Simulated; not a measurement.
## Simulated STM of 1 layer of CaS on Ag(100): cost of one run

Plane-wave DFT, PBE-D3(BJ), built-in PAW; Tersoff-Hamann images, but for the change named below. The cell holds 10 atoms.

Input file input.yaml:

```yaml
crystal:
  lattice:
    - [4.02343758, 0.0, 0.0]
    - [0.0, 4.02343758, 0.0]
    - [0.0, 0.0, 25.735]
  atoms:
    - { symbol: Ag, position: [0.0, 0.5, 0.330289489] }
    - { symbol: Ag, position: [0.5, 0.0, 0.330289489] }
    - { symbol: Ag, position: [0.0, 0.0, 0.4097532543] }
    - { symbol: Ag, position: [0.5, 0.5, 0.4097532543] }
    - { symbol: Ag, position: [0.0, 0.5, 0.4905607797] }
    - { symbol: Ag, position: [0.5, 0.0, 0.4905607797] }
    - { symbol: Ag, position: [0.0, 0.0, 0.5649858168] }
    - { symbol: Ag, position: [0.5, 0.5, 0.5813486771] }
    - { symbol: S, position: [0.5, 0.5, 0.6843500885] }
    - { symbol: Ca, position: [0.0, 0.0, 0.6786805727] }
kpoints:
  mp_grid: { grid: [16, 16, 1] }
hamiltonian:
  xc: pbe
  dispersion: d3bj
scf:
  occupations: { method: fermi_dirac, width: 0.05 }
  convergence: { dr2_threshold: 1.0e-09 }
  n_extra_bands: 22
efield:
  axis: 3
  dipole_correction: true
  ramp_position: 0.97
  ramp_width: 0.06
output:
  band_densities: [{ e_range: [-0.5, 0] }, { e_range: [0, 0.5] }]
  write_potential: true
  write_density: true
  volumetric_format: npy
magnetization:
  spin_polarized: true
```

Run with:

```console
$ dft run input.yaml --threads 4 --pin off --max-ram 6144MiB --backend cpu --events-out ev --progress --plain --runs-dir out
```

The cutoff in use is 420 eV. For reference, a run of the same kind (10 atoms, 6 k-points, 106 bands and 8,175 plane waves; 11 SCF cycles) took 11 s and 1.1 GiB on the same hardware.

What time and memory should one allow on 4 threads of Intel Xeon Platinum 8375C at 2.90GHz (Ice Lake), shared host?

A cutoff of 420 eV is a sphere of radius 10.5 Å⁻¹, so a cell of 417 Å³ holds about V·G³/6π² = 8,142 plane waves. Symmetry cuts the 16×16×1 mesh from 256 to 45 points. The run has 45 k-points, 106 bands, 8,175 plane waves and two spins. Taking the work of a cycle as k-points × spins × bands × plane waves, that is 15 times the reference, or 2.6 min at the reference's 11 cycles. The run needed 14 SCF cycles, which makes it about 3.4 min. One copy of the wavefunctions takes 1.2 GiB at 16 bytes a coefficient, against 0.077 GiB in the reference; grids, projectors and work arrays come on top. Measured: about 1.8 min, with a peak of 3.7 GiB. The run was quicker than this simple count says.

[Logs are printed without paths, hosts, clocks, repeated set-up lines and the standing remarks that a program may print on its own settings, such as how far it seeks lower states.]

[Hosts, paths, dates, database ids (printed as entryN), source tags and the programs' standing remarks are cut or masked in the printed files.]
